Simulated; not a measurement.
# Lattice dynamics of (SrS)2(PbSe)1 [001] superlattice, started as rocksalt type

Aim: the vibrations of (SrS)2(PbSe)1 [001] superlattice, started as rocksalt type, their spectra, and whether the structure is stable.

Calculated with an electronic-structure code; DFT LDA, scalar-relativistic, plane waves, PAW.

The structure was built from a prototype and need not be the compound's stable phase.

### 1. The starting structure

Symmetry: I4/mmm, No. 139, tetragonal system. The conventional cell has a = 4.280 Å, b = 4.280 Å, c = 18.160 Å, α = 90.00°, β = 90.00°, γ = 90.00°. Pb has 2 S at 3.03 Å and 4 Se at 3.03 Å nearest. Nearest to S lie 5 Sr at 3.03 Å and 1 Pb at 3.03 Å. Nearest to Se lie 2 Sr at 3.03 Å and 4 Pb at 3.03 Å. Sr has 5 S at 3.03 Å and 1 Se at 3.03 Å nearest. Farther neighbours and most contacts between anions are not listed.

### 2. Bringing the structure to rest

Harmonic phonons are second derivatives at a point where the forces vanish, and they are wanted at zero stress, so atoms and cell are relaxed first.

File input.yaml:

```yaml
crystal:
  lattice:
    - [3.02667, 3.02667, 0.0]
    - [-3.02667, 3.02667, 0.0]
    - [3.02667, 0.0, 9.08]
  atoms:
    - { symbol: Pb, position: [0.666667, 0.333333, 0.666667] }
    - { symbol: S, position: [0.5, 0.5, 0.0] }
    - { symbol: S, position: [0.833333, 0.166667, 0.333333] }
    - { symbol: Se, position: [0.166667, 0.833333, 0.666667] }
    - { symbol: Sr, position: [0.0, 0.0, 0.0] }
    - { symbol: Sr, position: [0.333333, 0.666667, 0.333333] }
kpoints:
  mp_grid: { grid: [6, 6, 6] }
hamiltonian:
  xc: lda
scf:
  occupations: { method: gaussian, width: 0.02 }
output:
  forces: true
  stress: true
  eigenvalues: true
relax:
  adjacent_minimum: "off"
  f_tol: 0.005
  max_steps: 80
  cell: { stress_tol: 0.05 }
```

Command:

```sh
$ dft run input.yaml --threads 8 --pin off --max-ram 14336MiB --backend cpu --events-out ev --progress --plain --runs-dir out
```

Numbers of over 12 decimals in the logs are rounded to 6 here.

What it wrote:

```text
Warning: the atoms were moved onto the symmetric positions of the space group found under crystal.symmetry.tolerance 1.0e-5 (fractional; no operation is sought that the atoms, as they stand in a round, miss by more than twice it, and no atom is moved by as much as it), and the run uses the moved positions. Before a round's move an operation carried an atom to 8.56e-6 Å from where it should land, the largest such dist [...]
Engine: dft, x86_64-unknown-linux-gnu
Pseudopotentials: kind: paw
Pseudopotential: Pb, paw, valence charge 14, recommended cutoff 420 eV (normal), Pb.paw
Pseudopotential: S, paw, valence charge 6, recommended cutoff 420 eV (normal), S.paw
Pseudopotential: Se, paw, valence charge 16, recommended cutoff 420 eV (normal), Se.paw
Pseudopotential: Sr, paw, valence charge 10, recommended cutoff 420 eV (normal), Sr.paw
Functional definition: SPW92
  exchange = slater_x
  correlation = pw_c
Crystal: 6 atoms, lattice volume = 166.359 Å³
Basis set: ecut = 420 eV, 3223 PW (Γ)
Bands: 38, of which v1, the nominal top of the filled ones, is band 31 counted from 1 (30 counted from 0)
Symmetry: 16 space group operations
Space group: I4/mmm (ITA 139), of the structure as read, at distance tolerance 5.5e-5 Å
k-points: 30 of 216
Non-local potential: Pb, projectors of the file, l = 0: 2, l = 1: 2, l = 2: 2, l = 3: 2
Non-local potential: S, projectors of the file, l = 0: 2, l = 1: 2, l = 2: 2
Non-local potential: Se, projectors of the file, l = 0: 2, l = 1: 2, l = 2: 3, l = 3: 1
Non-local potential: Sr, projectors of the file, l = 0: 3, l = 1: 2, l = 2: 2
PAW form: soft (Blöchl's): semilocal exchange-correlation on the pseudo side does not see the compensation charge
PAW frozen core: Pb, regenerated for the run's functional, and the local potential with it (the file was generated under x = pbe(κ = 0.804, μ = 0.219515), c = pbe(β = 0.066725))
PAW frozen core: S, regenerated for the run's functional, and the local potential with it (the file was generated under x = pbe(κ = 0.804, μ = 0.219515), c = pbe(β = 0.066725))
PAW frozen core: Se, regenerated for the run's functional, and the local potential with it (the file was generated under x = pbe(κ = 0.804, μ = 0.219515), c = pbe(β = 0.066725))
PAW frozen core: Sr, regenerated for the run's functional, and the local potential with it (the file was generated under x = pbe(κ = 0.804, μ = 0.219515), c = pbe(β = 0.066725))
PAW one-centre angular grid: Pb, 590 points (default); XC on 64 Gauss nodes
PAW one-centre angular grid: S, 110 points (default); XC on 64 Gauss nodes
PAW one-centre angular grid: Se, 590 points (default); XC on 64 Gauss nodes
PAW one-centre angular grid: Sr, 110 points (default); XC on 64 Gauss nodes
Initial density: superposition of atomic densities (neutral atoms: chi_scale 0, normalization atom), corrected by the library's trained network
Initial wavefunctions: pseudopotential atomic-orbital guess
Functional: x = slater, c = lda
SCF iter   1: F=—  HF=-25623.202988 eV  |F-HF|=—  |Δ(HF+E_count)|=         —  Δρ=5.61e-3  dr2=7.44e-2  ethr=1.77e-3  ⟨swp⟩=11.8  Hψ=6239  notcnv=0  defer=2
preconditioner: auto → Resta (q_TF=auto, 2.314 Å⁻¹)  ε∞=3.1  [insulator: Δε(μ)=1.056 eV  Ē_g=13.755 eV  σ=0.020 eV  W_gap=1.00  n_scr=42 (ndim 8)  ℏωp=19.9 eV  f_vac=0.000  D(μ)=0.00/eV (n_scr^D=0)  ε∞_Penn≈3.1]
SCF iter   2: F=—  HF=-25623.185286 eV  |F-HF|=—  |Δ(HF+E_count)|=   1.77e-2  Δρ=2.62e-3  dr2=8.59e-3  ethr=1.20e-4  ⟨swp⟩=3.0  Hψ=1860  notcnv=0  defer=64
SCF iter   3: F=—  HF=-25623.183211 eV  |F-HF|=—  |Δ(HF+E_count)|=   2.07e-3  Δρ=7.87e-4  dr2=8.05e-4  ethr=1.39e-5  ⟨swp⟩=2.9  Hψ=1804  notcnv=0  defer=65
SCF iter   4: F=—  HF=-25623.183059 eV  |F-HF|=—  |Δ(HF+E_count)|=   1.52e-4  Δρ=1.15e-4  dr2=2.97e-5  ethr=1.30e-6  ⟨swp⟩=2.2  Hψ=1777  notcnv=0  defer=65
SCF iter   5: F=—  HF=-25623.183058 eV  |F-HF|=—  |Δ(HF+E_count)|=   1.10e-6  Δρ=3.86e-5  dr2=2.66e-6  ethr=4.79e-8  ⟨swp⟩=2.0  Hψ=2008  notcnv=0  defer=65
SCF iter   6: F=—  HF=-25623.183057 eV  |F-HF|=—  |Δ(HF+E_count)|=   7.38e-7  Δρ=1.68e-5  dr2=4.00e-7  ethr=4.28e-9  ⟨swp⟩=2.0  Hψ=1993  notcnv=0  defer=65
SCF iter   7: F=-25623.183058 eV  HF=-25623.183058 eV  |F-HF|=9.46e-10  |Δ(HF+E_count)|=   1.60e-7  Δρ=3.52e-6  dr2=2.90e-8  ethr=1.61e-10  ⟨swp⟩=11.7  Hψ=5654  notcnv=0
SCF 1 converged in 7 iterations: F = -25623.183058 eV  dr2 = 2.90e-8
  greatest PAW one-centre occupation: 1.000 electrons in one spin orbital (limit 2), on the Se atom at site 3 (counted from 0), in its partial waves of l = 2
relax step   1: F+E_penalty+E_count = -25623.18305758 eV  Δ(F+E_penalty+E_count) = +0.000e0 eV  max|allowed force component| = 1.592e-1 eV/Å  Δτ_max = 0.0000 Å  P = -2.448 GPa  Ω = 166.359 Å³  (7 SCF iters, dr2 threshold 1.00e-7 eV, accepted)
Crystal: 6 atoms, lattice volume = 153.729 Å³
Basis set: ecut = 420 eV, 3001 PW (Γ)
Initial density: handed on by an earlier stage of this run
Initial wavefunctions: those handed on with the density
iter 1 solved again at ethr=6.18e-4 eV; its pass at ethr=3.10e-3 eV (dr2=3.83e-1 eV) is discarded
SCF iter   1: F=—  HF=-25623.311809 eV  |F-HF|=—  |Δ(HF+E_count)|=         —  Δρ=5.87e-3  dr2=3.95e-1  ethr=6.18e-4  ⟨swp⟩=1.3  Hψ=6442  notcnv=0
preconditioner: auto → Resta (q_TF=auto, 2.345 Å⁻¹)  ε∞=3.2  [insulator: Δε(μ)=0.501 eV  Ē_g=13.851 eV  σ=0.020 eV  W_gap=1.00  n_scr=42 (ndim 8)  ℏωp=20.7 eV  f_vac=0.000  D(μ)=0.00/eV (n_scr^D=0)  ε∞_Penn≈3.2]
SCF iter   2: F=—  HF=-25623.222350 eV  |F-HF|=—  |Δ(HF+E_count)|=   8.95e-2  Δρ=1.77e-3  dr2=2.80e-2  ethr=6.18e-4  ⟨swp⟩=3.5  Hψ=1951  notcnv=0  defer=7
SCF iter   3: F=—  HF=-25623.215749 eV  |F-HF|=—  |Δ(HF+E_count)|=   6.60e-3  Δρ=9.24e-4  dr2=2.06e-3  ethr=4.52e-5  ⟨swp⟩=3.8  Hψ=2222  notcnv=0  defer=63
SCF iter   4: F=—  HF=-25623.215197 eV  |F-HF|=—  |Δ(HF+E_count)|=   5.52e-4  Δρ=2.98e-4  dr2=2.34e-4  ethr=3.32e-6  ⟨swp⟩=2.3  Hψ=2143  notcnv=0  defer=63
SCF iter   5: F=—  HF=-25623.215062 eV  |F-HF|=—  |Δ(HF+E_count)|=   1.35e-4  Δρ=1.18e-4  dr2=2.32e-5  ethr=3.78e-7  ⟨swp⟩=2.0  Hψ=2016  notcnv=0  defer=63
SCF iter   6: F=—  HF=-25623.215060 eV  |F-HF|=—  |Δ(HF+E_count)|=   1.70e-6  Δρ=3.09e-5  dr2=2.74e-6  ethr=3.74e-8  ⟨swp⟩=2.0  Hψ=1797  notcnv=0  defer=63
SCF iter   7: F=-25623.215060 eV  HF=-25623.215060 eV  |F-HF|=3.24e-8  |Δ(HF+E_count)|=   2.12e-7  Δρ=7.18e-6  dr2=1.08e-7  ethr=9.68e-10  ⟨swp⟩=13.0  Hψ=5688  notcnv=0
the search or the solves at the SCF's close seem to have found levels that the self-consistency loop had missed (the run counts 2). By its estimate they hold under 1e-12 electrons; where the run keeps them, the occupations were computed again with them
SCF 2 converged in 7 iterations: F = -25623.215060 eV  dr2 = 1.08e-7
relax step   2: F+E_penalty+E_count = -25623.21505988 eV  Δ(F+E_penalty+E_count) = -3.200e-2 eV  max|allowed force component| = 1.814e-1 eV/Å  Δτ_max = 0.0525 Å  P = +1.999 GPa  Ω = 153.729 Å³  energy of the carried Pulay correction = +9.351e-4 eV  (7 SCF iters, dr2 threshold 6.00e-7 eV, accepted)
Crystal: 6 atoms, lattice volume = 158.970 Å³
Basis set: ecut = 420 eV, 3097 PW (Γ)
iter 1 solved again at ethr=1.68e-4 eV; its pass at ethr=3.10e-3 eV (dr2=1.04e-1 eV) is discarded
SCF iter   1: F=—  HF=-25623.274424 eV  |F-HF|=—  |Δ(HF+E_count)|=         —  Δρ=3.20e-3  dr2=1.07e-1  ethr=1.68e-4  ⟨swp⟩=2.4  Hψ=6413  notcnv=0
preconditioner: auto → Resta (q_TF=auto, 2.332 Å⁻¹)  ε∞=3.2  [insulator: Δε(μ)=0.988 eV  Ē_g=13.862 eV  σ=0.020 eV  W_gap=1.00  n_scr=42 (ndim 8)  ℏωp=20.4 eV  f_vac=0.000  D(μ)=0.00/eV (n_scr^D=0)  ε∞_Penn≈3.2]
SCF iter   2: F=—  HF=-25623.250508 eV  |F-HF|=—  |Δ(HF+E_count)|=   2.39e-2  Δρ=9.03e-4  dr2=5.34e-3  ethr=1.68e-4  ⟨swp⟩=3.7  Hψ=1783  notcnv=0
SCF iter   3: F=—  HF=-25623.249557 eV  |F-HF|=—  |Δ(HF+E_count)|=   9.51e-4  Δρ=4.76e-4  dr2=4.10e-4  ethr=8.62e-6  ⟨swp⟩=3.2  Hψ=2358  notcnv=0  defer=29
SCF iter   4: F=—  HF=-25623.249449 eV  |F-HF|=—  |Δ(HF+E_count)|=   1.08e-4  Δρ=1.46e-4  dr2=6.00e-5  ethr=6.62e-7  ⟨swp⟩=2.0  Hψ=2060  notcnv=0  defer=29
SCF iter   5: F=—  HF=-25623.249423 eV  |F-HF|=—  |Δ(HF+E_count)|=   2.61e-5  Δρ=6.66e-5  dr2=7.72e-6  ethr=9.68e-8  ⟨swp⟩=2.0  Hψ=2021  notcnv=0  defer=29
SCF iter   6: F=—  HF=-25623.249422 eV  |F-HF|=—  |Δ(HF+E_count)|=   1.33e-6  Δρ=1.96e-5  dr2=8.41e-7  ethr=1.25e-8  ⟨swp⟩=2.1  Hψ=1792  notcnv=0  defer=29
SCF iter   7: F=-25623.249422 eV  HF=-25623.249422 eV  |F-HF|=3.88e-8  |Δ(HF+E_count)|=   3.38e-8  Δρ=4.97e-6  dr2=5.42e-8  ethr=9.68e-10  ⟨swp⟩=9.9  Hψ=5240  notcnv=0
SCF 3 converged in 7 iterations: F = -25623.249422 eV  dr2 = 5.42e-8
relax step   3: F+E_penalty+E_count = -25623.24942157 eV  Δ(F+E_penalty+E_count) = -3.436e-2 eV  max|allowed force component| = 6.688e-2 eV/Å  Δτ_max = 0.0345 Å  P = -0.087 GPa  Ω = 158.970 Å³  energy of the carried Pulay correction = +5.383e-4 eV  (7 SCF iters, dr2 threshold 6.00e-7 eV, accepted)
[...]
relax step   4: F+E_penalty+E_count = -25623.25001123 eV  Δ(F+E_penalty+E_count) = -5.897e-4 eV  max|allowed force component| = 2.281e-2 eV/Å  Δτ_max = 0.0128 Å  P = -0.071 GPa  Ω = 158.919 Å³  energy of the carried Pulay correction = +5.421e-4 eV  (5 SCF iters, dr2 threshold 2.80e-7 eV, accepted)
[...]
relax step   5: F+E_penalty+E_count = -25623.25012834 eV  Δ(F+E_penalty+E_count) = -1.171e-4 eV  max|allowed force component| = 7.405e-3 eV/Å  Δτ_max = 0.0041 Å  P = -0.026 GPa  Ω = 158.801 Å³  energy of the carried Pulay correction = +5.509e-4 eV  (4 SCF iters, dr2 threshold 3.25e-8 eV, accepted)
[...]
relax step   6: F+E_penalty+E_count = -25623.25019892 eV  Δ(F+E_penalty+E_count) = -7.058e-5 eV  max|allowed force component| = 6.558e-4 eV/Å  Δτ_max = 0.0012 Å  P = -0.006 GPa  Ω = 158.743 Å³  energy of the carried Pulay correction = +5.552e-4 eV  (4 SCF iters, dr2 threshold 3.29e-8 eV, accepted)
Initial wavefunctions: pseudopotential atomic-orbital guess (no wavefunctions were taken with the density)
iter 1 solved again at ethr=6.06e-7 eV; its pass at ethr=3.10e-3 eV (dr2=3.76e-4 eV) is discarded
SCF iter   1: F=—  HF=-25623.249659 eV  |F-HF|=—  |Δ(HF+E_count)|=         —  Δρ=3.82e-5  dr2=3.97e-7  ethr=6.06e-7  ⟨swp⟩=3.7  Hψ=9537  notcnv=0
eigensolver tolerance schedule: the retry pair's looser diagonalisation over-reported the residual by 946.44 of it (diagonalisation noise at 0.23 of the residual, at the tolerance the schedule requests for it); recorded, not acted on — ethr = c·dr2/N_el stays at c = 1.0e-1
SCF iter   2: F=—  HF=-25623.249658 eV  |F-HF|=—  |Δ(HF+E_count)|=   1.12e-6  Δρ=1.93e-5  dr2=1.01e-7  ethr=6.40e-10  ⟨swp⟩=3.0  Hψ=2346  notcnv=0
SCF iter   3: F=—  HF=-25623.249658 eV  |F-HF|=—  |Δ(HF+E_count)|=   3.27e-8  Δρ=4.70e-6  dr2=8.07e-9  ethr=1.63e-10  ⟨swp⟩=2.0  Hψ=1544  notcnv=0
SCF iter   4: F=—  HF=-25623.249658 eV  |F-HF|=—  |Δ(HF+E_count)|=  5.93e-10  Δρ=9.46e-7  dr2=4.28e-10  ethr=1.30e-11  ⟨swp⟩=2.0  Hψ=2059  notcnv=0
SCF iter   5: F=-25623.249658 eV  HF=-25623.249658 eV  |F-HF|=7.28e-12  |Δ(HF+E_count)|=  8.00e-11  Δρ=1.16e-7  dr2=1.42e-11  ethr=1.00e-12  ⟨swp⟩=6.0  Hψ=4710  notcnv=0
SCF 7 converged in 5 iterations: F = -25623.249658 eV  dr2 = 1.42e-11
relax step   7: F+E_penalty+E_count = -25623.24965820 eV  Δ(F+E_penalty+E_count) = +5.407e-4 eV  max|allowed force component| = 6.305e-4 eV/Å  Δτ_max = 0.0000 Å  P = -0.006 GPa  Ω = 158.743 Å³  stress off target by 2.15e-2 GPa  SCF on the basis re-selected at this cell (its energy is not comparable with the rows above)  (5 SCF iters)
basis re-selected at this cell: Δ(F+E_penalty+E_count) = +5.407e-4 eV, ΔP = -0.000 GPa vs the last step (what re-selecting the basis moved, of the pressure what is left beyond the Pulay correction that the steps carried, after the strain that the cell walked since its last selection, with what the two solves' SCF thresholds leave and, on support functions, any second-order correction that the steps lacked; it is no m [...]
SCF converged after 5 iterations
Free energy (F): -25623.249658 eV
Harris-Foulkes:  -25623.249658 eV  (|F-HF|=7.28e-12)
Internal energy: -25623.249658 eV  (E = F + TS)
E sigma→0 (E₀):  -25623.249658 eV
Fermi energy:    8.356638 eV
--- Per-component energies (eV) ---
  E_band       = -612.172947
  E_kinetic    = 1118.162356
  E_local      = -5839.672024  (includes V_loc(G=0)·N_el)
  E_nonlocal   = 235.232840
  E_hartree    = 2413.674535
  E_xc         = -863.062830
  E_vxc        = -736.977787  (∫ρ·V_xc dr)
  E_paw        = -18258.710036  (= ΣΔE_a)
  E_vpaw       = -216.266935  (= ΣTr[D̂ρ^β])
  E_aug_tail   = -0.000593  (compensation charges beyond the density's cutoff)
  E_ewald      = -4431.908221
  E_core_change = 3.034315  (= ΣΔE_core)
  E_smearing   = -0.000000  (= −TS)
  E_closure    = -0.000000  (closes the sum)
  Σ components = -25623.249658   (vs F -25623.249658, Δ=0.00e0)
--- Forces (eV/Å), atoms counted from 1 ---
  atom   1  Pb     0.00000000     0.00000000     0.00000000
  atom   2  S      0.00000000     0.00000000     0.00063052
  atom   3  S      0.00000000    -0.00000000    -0.00063052
  atom   4  Se    -0.00000000    -0.00000000     0.00000000
  atom   5  Sr     0.00000000     0.00000000    -0.00024164
  atom   6  Sr     0.00000000     0.00000000     0.00024164
  max |Σ_I F_I| component: 6.94e-18 eV/Å
--- Stress (GPa, compression-positive) ---
        0.001244      -0.000000       0.000000
        0.000000       0.001244       0.000000
        0.000000       0.000000      -0.021517
  P = ⅓ Tr σ = -0.0063 GPa (-0.063 kbar)
--- Band table (eV; the first three rows and the last of 30) ---
  k-point 0: bands = [... 27 lower, 6.3567, 6.6768, 6.6928, 6.6928, 9.3123, 10.1704, 11.0000, 11.5413, ... 3 higher]
  k-point 1: bands = [... 27 lower, 6.3676, 6.6701, 6.6701, 6.6892, 9.2969, 10.2080, 10.8619, 11.6307, ... 3 higher]
  k-point 2: bands = [... 27 lower, 6.3956, 6.5802, 6.6184, 6.6184, 9.2687, 10.2833, 10.8321, 11.7692, ... 3 higher]
  k-point 29: bands = [... 27 lower, 5.7023, 5.9718, 6.0686, 6.5639, 9.6408, 9.9981, 11.1913, 11.8405, ... 3 higher]
--- Relaxed structure (6 steps of the walk, 6 accepted, 1 SCFs on fresh bases) ---
  F+E_penalty+E_count = -25623.24965820 eV   max|allowed force component| = 6.305e-4 eV/Å   (the final SCF, on the basis selected at the relaxed cell)
  cell:  # Å, volume = 158.7429 Å³
    - [2.976257, 2.976257, 0.0]
    - [-2.976257, 2.976257, 0.0]
    - [2.976257, 0, 8.960317]
  atoms:
    - { symbol: Pb, position: [0.666667, 0.333333, 0.666667] }
    - { symbol: S, position: [0.499471, 0.500529, 0.00105824] }
    - { symbol: S, position: [0.833862, 0.166138, 0.332275] }
    - { symbol: Se, position: [0.166667, 0.833333, 0.666667] }
    - { symbol: Sr, position: [-0.00151737, 0.00151737, 0.00303475] }
    - { symbol: Sr, position: [0.334851, 0.665149, 0.330299] }
```

Elapsed: 12 s, on 8 threads of Intel Xeon Platinum 8488C (Sapphire Rapids), shared host; peak memory 0.79 GiB.

Step by step:

```tsv
step	energy less that of the first step (eV)	largest force component (eV/Å)	pressure (GPa)	volume (Å³)
1	0.0000	0.1592	-2.45	166.36
2	-0.0320	0.1814	2.00	153.73
3	-0.0664	0.0669	-0.09	158.97
4	-0.0670	0.0228	-0.07	158.92
5	-0.0671	0.0074	-0.03	158.80
6	-0.0671	0.0007	-0.01	158.74
7*	-0.0666	0.0006	-0.01	158.74
```

Relaxation steps marked * repeat the geometry before them on a plane-wave basis chosen anew for their cell, so energy and pressure can jump there.

Forces are held to the 16 operations that the run works with; a distortion that breaks them can't arise in this run.

```tsv
conventional cell, symmetrised	before	after	change
a (Å)	4.280	4.209	-1.7 %
b (Å)	4.280	4.209	-1.7 %
c (Å)	18.160	17.921	-1.3 %
volume (Å³/atom)	27.73	26.46	-4.6 %
```

The atoms that moved most (Å, as changes of fractional coordinates times the final cell):

```tsv
atom	dx	dy	dz	length
Sr5	0.000	0.000	0.027	0.027
Sr6	0.000	0.000	-0.027	0.027
S2	0.000	0.000	0.009	0.009
S3	0.000	0.000	-0.009	0.009
```

The relaxed structure:

```cif
data_structure
_symmetry_space_group_name_H-M 'P 1'
_symmetry_Int_Tables_number 1
_cell_length_a 4.2091
_cell_length_b 4.2091
_cell_length_c 9.4417
_cell_angle_alpha 102.879
_cell_angle_beta 77.121
_cell_angle_gamma 90.000
_cell_volume 158.74
loop_
_atom_site_label
_atom_site_type_symbol
_atom_site_fract_x
_atom_site_fract_y
_atom_site_fract_z
_atom_site_occupancy
Pb1 Pb 0.66667 0.33333 0.66667 1
S2 S 0.49947 0.50053 0.00106 1
S3 S 0.83386 0.16614 0.33228 1
Se4 Se 0.16667 0.83333 0.66667 1
Sr5 Sr 0.99848 0.00152 0.00303 1
Sr6 Sr 0.33485 0.66515 0.33030 1
```

This step gave:

```yaml
pressure: -0.006343 GPa
gap_on_the_k_mesh: 0.9628 eV
volume_per_atom: 26.46 Å³
direct_gap_on_mesh: 0.9628 eV
```

In this step the volume went from 27.73 to 26.46 Å³/atom.

### 3. Tight relaxation

Phonons need a cell at rest on their own settings, so the relaxation is repeated with tight tolerances on forces and stress, using the mesh and the filling of the phonon run that follows.

File input.yaml:

```yaml
crystal:
  lattice:
    - [2.9762570289, 2.9762570289, 0.0]
    - [-2.9762570289, 2.9762570289, 0.0]
    - [2.9762570289, 0.0, 8.9603170353]
  atoms:
    - { symbol: Pb, position: [0.6666666667, 0.3333333333, 0.6666666667] }
    - { symbol: S, position: [0.4994708804, 0.5005291196, 0.0010582392] }
    - { symbol: S, position: [0.8338624529, 0.1661375471, 0.3322750942] }
    - { symbol: Se, position: [0.1666666667, 0.8333333333, 0.6666666667] }
    - { symbol: Sr, position: [-0.0015173727, 0.0015173727, 0.0030347454] }
    - { symbol: Sr, position: [0.334850706, 0.665149294, 0.3302985879] }
kpoints:
  mp_grid: { grid: [8, 8, 8] }
hamiltonian:
  xc: lda
scf:
  occupations: { method: fixed }
output:
  forces: true
  stress: true
  eigenvalues: true
relax:
  adjacent_minimum: "off"
  f_tol: 0.001
  max_steps: 60
  cell: { stress_tol: 0.01 }
```

What it wrote:

```text
[...]
Crystal: 6 atoms, lattice volume = 158.743 Å³
Basis set: ecut = 420 eV, 3089 PW (Γ)
Bands: 38, of which v1, the nominal top of the filled ones, is band 31 counted from 1 (30 counted from 0)
Symmetry: 16 space group operations
[...]
k-points: 59 of 512
[...]
- [2.976109, 2.976109, 0.0]
    - [-2.976109, 2.976109, 0.0]
    - [2.976109, 0, 8.959121]
  atoms:
    - { symbol: Pb, position: [0.666667, 0.333333, 0.666667] }
    - { symbol: S, position: [0.499464, 0.500536, 0.00107128] }
    - { symbol: S, position: [0.833869, 0.166131, 0.332262] }
    - { symbol: Se, position: [0.166667, 0.833333, 0.666667] }
    - { symbol: Sr, position: [-0.00151715, 0.00151715, 0.00303429] }
    - { symbol: Sr, position: [0.334850, 0.665150, 0.330299] }
[key lines of the parts left out:]
SCF converged after 5 iterations
Free energy (F): -25623.251078 eV
Fermi energy:    7.878424 eV
P = ⅓ Tr σ = 0.0010 GPa (0.010 kbar)
```

The job ended after 11 s (8 threads; peak memory 0.85 GiB; 78 s of CPU time).

Little changed from the start: no atom moved by 0.005 Å and no cell edge by 0.1 %.

This step gave:

* pressure: 9.67e-4 GPa
* gap on the k-mesh: 0.9624 eV
* volume per atom: 26.45 Å³
* direct gap on mesh: 0.9624 eV

The largest force component left is 0.38 meV/Å and the pressure is 0.001 GPa, within the tolerances set. The cell now holds 26.45 Å³/atom.

(Part 1 of 2 ends here.)

[Logs are printed without paths, hosts, clocks, repeated set-up lines and the standing remarks that a program may print on its own settings, such as how far it seeks lower states.]

[Hosts, paths, dates, database ids (printed as entryN), source tags and the programs' standing remarks are cut or masked in the printed files.]
